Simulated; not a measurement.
Computed results, one entry a study.

```
Simulated STM of Co monolayer on Be(0001), started antiferromagnetic
1.0
     4.58000    0.00000    0.00000
     1.14500    1.98320    0.00000
     0.00000    0.00000   24.17686
Be Co
8 2
Direct
  0.00000 0.00000 0.35158
  0.50000 0.00000 0.35158
  0.33333 0.66667 0.42579
  0.83333 0.66667 0.42579
  0.99935 0.00065 0.50043
  0.49935 0.00065 0.50043
  0.33215 0.66785 0.57570
  0.83214 0.66786 0.57570
  0.99808 0.00192 0.65143
  0.49808 0.00192 0.65143
# method: plane-wave DFT, PBE, built-in PAW; Tersoff-Hamann images (and 1 further level or step)
# program: unnamed code
# settings of one run: cutoff 420 eV, 18×30×1 k-mesh, Fermi-Dirac occupations, smearing width 0.05 eV, collinear spin, surface Co monolayer on Be(0001), started antiferromagnetic, biases (-0.3, -1, -2, 0.3, 1, 2) V, heights (3, 5) Å, PAW set soft 2, starting moments 0 0 0 0 0 0 0 0 3 -3 μB
# cost: 4 runs, 29 min in all on 4 threads of AMD EPYC 9R14 (Zen 4), shared host (the runs of this entry)
# notes: In doubt: warnings of the run leave room for a lower electronic state, so energies may not be the lowest and differences between runs may mislead. The run is spin-polarised, with a total moment of 0.00 μB a cell (absolute 0.82). The program’s warnings: look outside group, minimisation memory short and negative dielectric reading. The in-plane cell was held at the value typed in, not relaxed. The program flags that a lower electronic or magnetic state may exist in some of these runs, so differences between them are in doubt.
# work function: 5.14 eV
# filled states, sample bias -0.3 V, setpoint the mean density at 3 Å: corrugation 0.13 Å, highest over Co
# filled states, sample bias -0.3 V, setpoint the mean density at 5 Å: corrugation 0.014 Å, highest over Be
# filled states, sample bias -1 V, setpoint the mean density at 3 Å: corrugation 0.047 Å, highest over Be
# filled states, sample bias -1 V, setpoint the mean density at 5 Å: corrugation 0.0028 Å, too flat to name a site
# filled states, sample bias -2 V, setpoint the mean density at 3 Å: corrugation 0.0056 Å, too flat to name a site
# filled states, sample bias -2 V, setpoint the mean density at 5 Å: corrugation 0.0012 Å, too flat to name a site
# empty states, sample bias +0.3 V, setpoint the mean density at 3 Å: corrugation 0.11 Å, highest over Co
# empty states, sample bias +0.3 V, setpoint the mean density at 5 Å: corrugation 0.0051 Å, too flat to name a site
# empty states, sample bias +1 V, setpoint the mean density at 3 Å: corrugation 0.029 Å, highest over Co
# empty states, sample bias +1 V, setpoint the mean density at 5 Å: corrugation 0.0016 Å, too flat to name a site
# empty states, sample bias +2 V, setpoint the mean density at 3 Å: corrugation 0.017 Å, highest over Co
# empty states, sample bias +2 V, setpoint the mean density at 5 Å: corrugation 0.0016 Å, too flat to name a site
```

[Logs are printed without paths, hosts, clocks, repeated set-up lines and the standing remarks that a program may print on its own settings, such as how far it seeks lower states.]

[Hosts, paths, dates, database ids (printed as entryN), source tags and the programs' standing remarks are cut or masked in the printed files.]
